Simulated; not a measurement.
# Phonon-limited resistivity of Pa (I4/mmm), part 3 of 4

How good a conductor is Pa (I4/mmm) when only phonons scatter, and how much computing does the answer need?

DFT PBEsol, scalar-relativistic, plane waves, PAW.

So far, coupling constant λ: step 5 (resistivity: q 2×2×2, k 6×6×6, scattering 12×12×12) 0.570. Also resistivity at 300 K (μΩ cm): step 5 8.71.

## (6) Electron–phonon run: q 3×3×3, k 9×9×9, scattering 16×16×16

The next rung changes the q mesh, which sets the reach of the force constants and couplings; the k mesh of the density and its response; the scattering mesh, which samples the Fermi surface.

File input.yaml:

```yaml
crystal:
  lattice:
    - [-1.9761025206, 1.9761025206, 1.5967879086]
    - [1.9761025206, -1.9761025206, 1.5967879086]
    - [1.9761025206, 1.9761025206, -1.5967879086]
  atoms:
    - { symbol: Pa, position: [0.0, 0.0, 0.0] }
kpoints:
  mp_grid: { grid: [9, 9, 9] }
hamiltonian:
  xc: pbesol
scf:
  occupations: { method: methfessel_paxton, width: 0.2 }
output:
  eigenvalues: true
phonons:
  method: dfpt
  qmesh: [3, 3, 3]
  temperatures: { t_max: 400, t_step: 50 }
  qpath:
    path:
      - [[0.0, 0.0, 0.0], [0.0, 0.0, 0.5], [-0.5, 0.5, 0.5], [0.0, 0.0, 0.0], [0.41323585, 0.41323585, -0.41323585]]
      - [[-0.41323585, 0.58676415, 0.41323585], [-0.5, 0.5, 0.5]]
      - [[0.0, 0.0, 0.5], [0.25, 0.25, 0.25], [0.0, 0.5, 0.0], [0.0, 0.0, 0.0]]
    npoints: 10
  electrical_resistivity:
    mesh: [16, 16, 16]
    temperatures: [20.0, 50.0, 80.0, 100.0, 150.0, 200.0, 273.0, 300.0, 400.0]
  superconductivity: { mesh: [16, 16, 16] }
```

Started as:

```sh
$ dft run input.yaml --threads 4 --pin off --max-ram 10240MiB --backend cpu --events-out ev --progress --plain --runs-dir out
```

Numbers of over 12 decimals in the logs are rounded to 6 here.

The log of the run:

```text
[the first part of the log is left out]
  E_vxc        = -180.649911  (∫ρ·V_xc dr)
  E_paw        = -12280.404101  (= ΣΔE_a)
  E_vpaw       = -101.844129  (= ΣTr[D̂ρ^β])
  E_aug_tail   = 0.000004  (compensation charges beyond the density's cutoff)
  E_ewald      = -1200.537379
  E_core_change = 0.157762  (= ΣΔE_core)
  E_smearing   = -0.003262  (= −TS)
  E_closure    = 0.000000  (closes the sum)
  Σ components = -13466.838161   (vs F -13466.838161, Δ=0.00e0)
--- Band table (eV; the first three rows and the last of 75) ---
  k-point 0: bands = ["-22.0171", "3.3354", "3.3354", "3.9152", "15.2877", "19.5661", "19.5661", "19.6288", "20.5792", "21.7192", "21.7192", "22.4699", "22.7504", "22.7621", "23.3301", "23.3301"]
  k-point 1: bands = ["-21.9721", "2.7686", "3.3654", "3.8166", "15.9343", "19.2653", "19.5470", "20.1323", "20.6278", "21.7113", "21.7278", "22.0455", "22.5606", "22.7531", "23.1798", "24.5797"]
  k-point 2: bands = ["-21.8558", "1.5505", "3.4419", "3.5755", "16.8639", "19.5020", "19.5046", "20.6577", "20.7727", "21.5039", "21.7449", "22.2660", "22.6717", "22.7497", "22.7949", "26.6296"]
  k-point 74: bands = ["-21.2878", "0.5472", "0.5940", "2.3392", "16.1271", "16.7685", "20.4793", "20.9798", "21.0152", "21.3652", "22.0776", "22.1577", "22.2658", "29.3825", "29.4526", "29.8263"]
--- Phonons (Γ-DFPT): 2 representative perturbations + reference (Σ response iterations 8) ---
  ASR residual: 1.786e-5 → 0.000e0 eV/Å²; symmetrization residual: 1.655e-13 eV/Å²
  ASR residual per site (eV/Å²): 1.79e-5
  Γ frequencies (cm⁻¹): 0.00 0.00 0.00
--- Phonons (arbitrary-q DFPT): 6 irreducible q on the 3×3×3 mesh ---
  q = [0.0000, 0.0000, 0.0000] (star 1, of the zone-centre solve; hermiticity 7.13e-9, symmetrization 9.03e-9): -0.00 0.00 0.00
  q = [0.0000, 0.0000, 0.3333] (star 4, 2 solved perturbations in 630 linear systems a pass and spin channel, the states on 405 of 729 k-point pairs; hermiticity 7.48e-14, symmetrization 6.72e-13): -13.07 55.58 74.16
  q = [0.0000, 0.3333, 0.0000] (star 8, 3 solved perturbations on 405 of 729 k-point pairs; hermiticity 6.40e-9, symmetrization 2.52e-14): 55.71 64.59 100.42
  q = [0.0000, 0.3333, 0.3333] (star 8, 2 solved perturbations in 1134 linear systems a pass and spin channel, the states on 729 of 729 k-point pairs; hermiticity 5.34e-9, symmetrization 2.21e-14): 61.69 92.05 111.52
  q = [0.3333, 0.3333, -0.3333] (star 2, 2 solved perturbations in 360 linear systems a pass and spin channel, the states on 225 of 729 k-point pairs; hermiticity 1.26e-14, symmetrization 1.84e-14): 97.14 97.14 129.39
  q = [0.3333, -0.3333, 0.3333] (star 4, 3 solved perturbations on 225 of 729 k-point pairs; hermiticity 1.45e-14, symmetrization 2.26e-14): 64.23 85.35 85.55
  sum rule: each row above includes the acoustic sum rule's correction from the zone centre's row sums; it moved no ω² by more than (0.15 cm⁻¹)²
  mesh force constants: q→R imaginary residual 1.08e-16; ASR residual 1.786e-5 → 0.000e0 eV/Å²; symmetrization residual 1.776e-15 eV/Å²
  interpolated dispersion: 83 rows × 3 modes
  density of states and harmonic sums: on the 27×27×24 q-mesh, interpolated from the force constants of a 3×3×3 supercell (no non-analytic term)
  largest difference from the sums on the solved wave vectors: F 2.27e-2 eV, S 7.66e-5 and C_V 1.97e-5 eV/K
  zero-point energy: 0.013956 eV/cell   skipped modes (ω ≤ 0): 154, of them read as no rigid motion or as one in doubt: 151 (3.058e-2 modes/cell left out, lowest -15.09 cm⁻¹)   left out of the sums: 1.02e-2 of the cell's modes: C_V's classical limit lies that fraction below 3 k_B per atom; for a crystal, a wire or a layer, F and S can be off by more, and a phonons.interpolated_qmesh denser along its periods is the remedy for the sampling
Error: electrical resistivity: the mode of lowest frequency at the wavevector [0.0000, 0.0000, -0.5000] is imaginary, -15.09 cm⁻¹ (written negative): the force constants describe an unstable lattice; relax the structure, enlarge phonons.supercell (under dfpt, kpoints.mp_grid), or, with a block electrical_resistivity or superconductivity, name a file of force constants under which the crystal is stable (phonons.electron_phonon_force_constants)
The harmonic force constants that this run solved are whole in <dir>
```

Run time: 33 s. Hardware: 4 threads of Intel Xeon Platinum 8488C (Sapphire Rapids), shared host; peak memory 1 GiB.

The run ended with an error.

The program's message: “electrical resistivity: the mode of lowest frequency at the wavevector [0.0000, 0.0000, -0.5000] is imaginary, -15.09 cm⁻¹ (written negative): the force constants describe an unstable lattice; relax t …”

The run stops because a mode is imaginary on the scattering mesh, where no scattering rate is defined; denser k meshes, other smearings and, between solved wavevectors, finer q meshes show whether the instability is real.

## (7) Electron–phonon run: q 4×4×4, k 16×16×16, scattering 20×20×20

The next rung changes the q mesh, which sets the reach of the force constants and couplings; the k mesh of the density and its response; the scattering mesh, which samples the Fermi surface.

input.yaml, the sections that differ from step 6:

```yaml
kpoints:
  mp_grid: { grid: [16, 16, 16] }
phonons:
  method: dfpt
  qmesh: [4, 4, 4]
  temperatures: { t_max: 400, t_step: 50 }
  qpath:
    path:
      - [[0.0, 0.0, 0.0], [0.0, 0.0, 0.5], [-0.5, 0.5, 0.5], [0.0, 0.0, 0.0], [0.41323585, 0.41323585, -0.41323585]]
      - [[-0.41323585, 0.58676415, 0.41323585], [-0.5, 0.5, 0.5]]
      - [[0.0, 0.0, 0.5], [0.25, 0.25, 0.25], [0.0, 0.5, 0.0], [0.0, 0.0, 0.0]]
    npoints: 10
  electrical_resistivity:
    mesh: [20, 20, 20]
    temperatures: [20.0, 50.0, 80.0, 100.0, 150.0, 200.0, 273.0, 300.0, 400.0]
  superconductivity: { mesh: [20, 20, 20] }
# crystal, hamiltonian, scf, output: as in step 6
```

The log of the run:

```text
[...]
Crystal: 1 atoms, lattice volume = 24.942 Å³
Basis set: ecut = 420 eV, 513 PW (Γ), exchange–correlation on 48×48×48 points (8 copies of the dense FFT grid, shifted against one another)
Bands: 16, of which v1, the nominal top of the filled ones, is band 7 counted from 1 (6 counted from 0)
Symmetry: 16 space group operations
k-points: 349 of 4096
[...]
SCF iter   1: F=—  HF=-13466.855759 eV  |F-HF|=—  |Δ(HF+E_count)|=         —  Δρ=1.14e-2  dr2=1.23e-2  ethr=1.77e-3  ⟨swp⟩=5.2  Hψ=29683  notcnv=0
[...]
SCF iter   8: F=-13466.857357 eV  HF=-13466.857357 eV  |F-HF|=7.28e-12  |Δ(HF+E_count)|=  1.82e-11  S|Δr|=    0.00e0  Δρ=1.37e-7  dr2=1.60e-12  ethr=1.00e-12  ⟨swp⟩=7.3  Hψ=25857  notcnv=0
SCF 1 converged in 8 iterations: F = -13466.857357 eV  dr2 = 1.60e-12
[...]
SCF iter   1: F=—  HF=-13466.855759 eV  |F-HF|=—  |Δ(HF+E_count)|=         —  Δρ=1.14e-2  dr2=1.23e-2  ethr=1.77e-3  ⟨swp⟩=5.2  Hψ=29683  notcnv=0
[...]
SCF iter   8: F=-13466.857357 eV  HF=-13466.857357 eV  |F-HF|=1.82e-12  |Δ(HF+E_count)|=  1.82e-11  S|Δr|=    0.00e0  Δρ=1.36e-7  dr2=1.59e-12  ethr=1.00e-12  ⟨swp⟩=1.1  Hψ=14436  notcnv=0
SCF 2 converged in 8 iterations: F = -13466.857357 eV  dr2 = 1.59e-12
[...]
SCF converged after 8 iterations
[...]
Free energy (F): -13466.857357 eV
[...]
Internal energy: -13466.856989 eV  (E = F + TS)
E sigma→0 (E₀):  -13466.857265 eV
Entropy (-TS):   -0.000368 eV (-0.368 meV/atom)
Fermi energy:    19.923514 eV
[...]
--- Band table (eV; the first three rows and the last of 349) ---
  k-point 0: bands = [... 3 lower, 3.9029, 15.2886, 19.5678, 19.5678, 19.6341, 20.5918, 21.7396, 21.7396, ... 5 higher]
  k-point 1: bands = [... 3 lower, 3.8707, 15.5152, 19.3691, 19.5613, 19.8932, 20.6071, 21.7289, 21.7361, ... 5 higher]
  k-point 2: bands = [... 3 lower, 3.7800, 16.0734, 19.2564, 19.5431, 20.2118, 20.6528, 21.7325, 21.7584, ... 5 higher]
  k-point 348: bands = [... 3 lower, 2.2832, 15.9054, 16.6622, 20.4669, 21.0348, 21.0348, 21.3610, 22.1424, ... 5 higher]
[...]
ASR residual: 1.842e-5 → 0.000e0 eV/Å²; symmetrization residual: 1.918e-13 eV/Å²
  ASR residual per site (eV/Å²): 1.84e-5
  Γ frequencies (cm⁻¹): 0.00 0.00 0.00
--- Phonons (arbitrary-q DFPT): 13 irreducible q on the 4×4×4 mesh ---
[...]
interpolated dispersion: 83 rows × 3 modes
[...]
--- Electrical resistivity: potentials and phonons of a 4×4×4 supercell ---
[...]
at the Fermi level of each mesh (of a tensor a third of its trace):
[...]
20×20×20                     1.2134              8.1191    0.6049    0.5272           8.476
       10×10×10                     1.1545              7.3683    0.6034    0.5797           8.176
          5×5×5                     1.2903              7.3502    0.7959    0.9013           7.693
  resistivity on the deck's mesh, µΩ·cm:
[...]
20.00     8.8486e-2              no     1.0250e-1     1.0250e-1     6.0453e-2       1.3565e-1         9.9045e-2
     50.00     9.7668e-1              no      1.1131e0      1.1131e0     7.0377e-1        1.1316e0          1.1258e0
     80.00      2.0319e0              no      2.3097e0      2.3097e0      1.4763e0        2.2521e0          2.3693e0
    100.00      2.7047e0              no      3.0723e0      3.0723e0      1.9694e0        2.9741e0          3.1600e0
    150.00      4.3205e0              no      4.9045e0      4.9045e0      3.1525e0        4.7247e0          5.0540e0
    200.00      5.8973e0              no      6.6936e0      6.6936e0      4.3046e0        6.4418e0          6.8985e0
    273.00      8.1821e0              no      9.2883e0      9.2883e0      5.9696e0        8.9350e0          9.5674e0
    300.00      9.0260e0              no      1.0247e1      1.0247e1      6.5834e0        9.8570e0          1.0552e1
    400.00      1.2152e1              no      1.3803e1      1.3803e1      8.8521e0        1.3276e1          1.4197e1
[...]
not converged in the mesh (λ_tr; the resistivity at 20 K by 55.34 %; the resistivity at 50 K by 45.02 %; the resistivity at 80 K by 43.74 %; the resistivity at 100 K by 43.39 %; the resistivity at 150 K by 42.87 %; the resistivity at 200 K by 42.41 %; the resistivity at 273 K by 41.61 %; the resistivity at 300 K by 41.26 %; the resistivity at 400 K by 39.77 %): between neighbouring meshes, the two finest first, λ m [...]
  vibrations of 64 cells: unjudged by the run; compare a larger repeat
[...]
at the force constants' own smearing the fine mesh and the k-points of their solves give squared frequencies that differ by 80.1 % of the larger at the most, at (0, 0, -0.5)
--- Superconductivity: potentials and phonons of a 4×4×4 supercell ---
           mesh         λ    ħω_log (meV)  μ* declared at (meV)
       20×20×20    0.6049           8.476                9.683
       10×10×10    0.6034           8.176                9.587
          5×5×5    0.7959           7.693                9.412
  λ by the species' shares of the modes' patterns: Pa 0.6049
  with the Fermi level up to 15.4 meV (the hardest mode) off, states and modes as they are: density of states 1.1884 to 1.2438 /eV of one spin and cell, λ 0.6032 to 0.6077
[...]
0.08      2.812         2.901         2.743         2.743         3.190         3.187          3.189
      0.10      2.306         2.373         2.186         2.185         2.628         2.626          2.627
      0.12      1.844         1.893         1.697         1.697         2.128         2.126          2.127
      0.13      1.632         1.673         1.479         1.479         1.902         1.900          1.901
      0.14      1.432         1.467         1.278         1.278         1.691         1.690          1.690
      0.16      1.072         1.097         0.929         0.929         1.315         1.315          1.315
      0.20      0.521         0.531         0.427         0.428         0.741         0.742          0.741
  isotope coefficients −∂ln Tc/∂ln M under μ* = 0.13, the force constants as they are, of the isotropic transitions restricted to the Fermi surface and over the full bandwidth: Pa 0.380 and 0.380
  gaps at the Fermi level over the full bandwidth under μ* = 0.1, 0.656 K: 0.041 to 0.763 meV
[...]
converged in the mesh: between neighbouring meshes, the two finest first, λ moves by 0.26 % and 31.92 % and the anisotropic transition temperature over the full bandwidth at μ* = 0.13 by 2.62 % and 96.29 %; converged means that the two finest part by at most 2.00 % and 5.00 %
  vibrations of 64 cells: unjudged by the run; compare a larger repeat
[...]
```

Run time: 16 min. Hardware: 4 threads; peak memory 6 GiB.

This step gave:

```yaml
zero_point_energy: 0.01464 eV/cell
highest_frequency_solved_or_plainly_interpolated: 119.4 cm⁻¹
debye_temperature_second_moment: 152 K
resistivity_at_300_k: 9.026 μΩ cm, mean of the axes
coupling_constant_lambda: 0.6049
density_of_states_at_the_fermi_level: 1.213 states/eV a spin and cell
log_mean_phonon_energy_omega_log: 8.476 meV
transport_coupling_constant_lambda_tr: 0.5611, 0.5611, 0.4594 (xx, yy, zz)
drude_plasma_energy: 7.801, 7.801, 8.72 eV (xx, yy, zz)
resistivity_times_mean_free_path: 4.03, 4.03, 4.033 × 10⁻¹⁶ Ω m² (xx, yy, zz)
second_moment_phonon_energy_omega: 9.683 meV
coupling_lambda_by_branch: 0.292, 0.154, 0.159 (branches by rank of frequency)
```

Solved on the 4×4×4 mesh alone; all other wavevectors are interpolated. Phonon branches along the path, in cm⁻¹:

```tsv
point	branch 1	branch 2	branch 3
Γ	0	0	0
halfway	16	52	75
X	7	68	93
halfway	71	80	81
M	83	85	85
halfway	58	73	85
Γ	0	0	0
halfway	78	78	102
Z	90	90	101
jump to Z0	90	90	101
halfway	87	87	89
M	83	85	85
jump to X	7	68	93
halfway	52	96	97
P	84	84	118
halfway	75	76	117
N	60	66	119
halfway	52	59	91
Γ	0	0	0
```

The phonon branches as a text plot (rows in cm⁻¹; labels by their first letter):

```
    117 |                                *         ********
    112 |                               * *       *
    107 |                              *                   *
    102 |                             *    *     *          *
     97 |                                      ***
     92 |     ***                    *  ***** *   *
     87 |        **   *******          *    **  *  *
     82 |    *     ********                  * *    **
     77 |   *     * *    * * *      * *            *  *      *
     72 |        * *      * *                 *   *    *
     67 |     ***          *  *      *                 *****
     62 |  *                 *                          ***** *
     57 |    *              *      *             *          *
     52 |   *     *                 *                        *
     47 |                    ***                             *
     42 |  *                                    *             **
     37 | *      *                 *                          *
     32 |                     **  *            *
     27 |                       *                              *
     22 | *                    *                               **
     17 |* ***  *               * *                             *
     12 |*    *                               *                 *
      7 | *    *                *
      2 |*                       *
         Γ      X      M         Γ        Z|M|X    P    N       Γ
```

The Eliashberg function α²F has structure finer than the step of the table below, so its rows give means over 0.5 meV, whole bins alone (the curve runs from 0.06 to 15.4 meV). Peaks (meV: height): α²F 8.38: 0.418, 11.03: 0.644, 14.53: 0.409; α²F tr 8.50: 0.367, 11.03: 0.526, 14.53: 0.356.

Eliashberg function α²F against phonon energy; means over each step:

```tsv
phonon energy (meV)	α²F	α²F tr
0.5	3.9e-4	9.2e-5
1.0	0.00176	5.2e-4
1.5	0.00314	0.00144
2.0	0.00635	0.00430
2.5	0.0180	0.0150
3.0	0.0343	0.0304
3.5	0.0400	0.0364
4.0	0.0434	0.0402
4.5	0.0503	0.0471
5.0	0.0583	0.0546
5.5	0.0696	0.0650
6.0	0.0837	0.0769
6.5	0.104	0.0932
7.0	0.135	0.117
7.5	0.244	0.215
8.0	0.333	0.284
8.5	0.401	0.351
9.0	0.346	0.318
9.5	0.326	0.299
10.0	0.348	0.314
10.5	0.516	0.445
11.0	0.563	0.470
11.5	0.404	0.348
12.0	0.286	0.239
12.5	0.178	0.149
13.0	0.138	0.118
13.5	0.164	0.139
14.0	0.210	0.183
14.5	0.325	0.284
15.0	0.128	0.101
```

Resistivity, by row:

```tsv
T (K)	ρ_xx (μΩ cm)	ρ_yy	ρ_zz	ρ by Ziman's lowest order, mean	ρ by relaxation times, mean	within 2 % of the coarser mesh
20	0.1025	0.1025	0.06045	0.1356	0.09905	no
50	1.113	1.113	0.7038	1.132	1.126	no
80	2.31	2.31	1.476	2.252	2.369	no
100	3.072	3.072	1.969	2.974	3.16	no
150	4.905	4.905	3.152	4.725	5.054	no
200	6.694	6.694	4.305	6.442	6.899	no
273	9.288	9.288	5.97	8.935	9.567	no
300	10.25	10.25	6.583	9.857	10.55	no
400	13.8	13.8	8.852	13.28	14.2	no
```

[end of part 3 of 4]

[Logs are printed without paths, hosts, clocks, repeated set-up lines and the standing remarks that a program may print on its own settings, such as how far it seeks lower states.]

[Hosts, paths, dates, database ids (printed as entryN), source tags and the programs' standing remarks are cut or masked in the printed files.]
